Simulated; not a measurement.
Computed results, one entry a study.

```json
{"subject": "Stretching the linear C chain", "lattice_ang": [[7.5, 0.0, 0.0], [0.0, 7.5, 0.0], [0.0, 0.0, 1.2825]], "atoms": [["C", 0.5, 0.5, 0.0]], "method": "DFT PBE, plane waves, PAW; relaxation of a chain's period (and 1 further level or step)", "program": "unnamed code", "settings_of_one_run": "cutoff 420 eV, 1×1×57 k-mesh, Fermi-Dirac occupations, smearing width 0.05 eV, collinear spin, starting moments 0.3 μB", "cost": "11 runs, 81 s in all on 4 threads of Arm Neoverse V2, shared host (the runs of this entry)", "notes": "Values taken over the cell’s volume include its vacuum. The program’s warnings: seeded moment not kept. The lead’s cell of one atom keeps the chain straight and evenly spaced; a zigzag or dimerised form may lie lower.", "results": {"relaxed_cell_length": "1.283 Å", "conductance_at_period_x_0p88": "2.00 G₀", "conductance_at_period_x_1p0": "2.00 G₀", "conductance_at_period_x_1p13": "2.00 G₀", "conductance_at_period_x_1p3": "3.00 G₀", "absolute_moment_at_period_x_0p88": "0 μB", "absolute_moment_at_period_x_1p0": "0 μB", "absolute_moment_at_period_x_1p3": "0.0618 μB"}}
```

[Logs are printed without paths, hosts, clocks, repeated set-up lines and the standing remarks that a program may print on its own settings, such as how far it seeks lower states.]

[Hosts, paths, dates, database ids (printed as entryN), source tags and the programs' standing remarks are cut or masked in the printed files.]
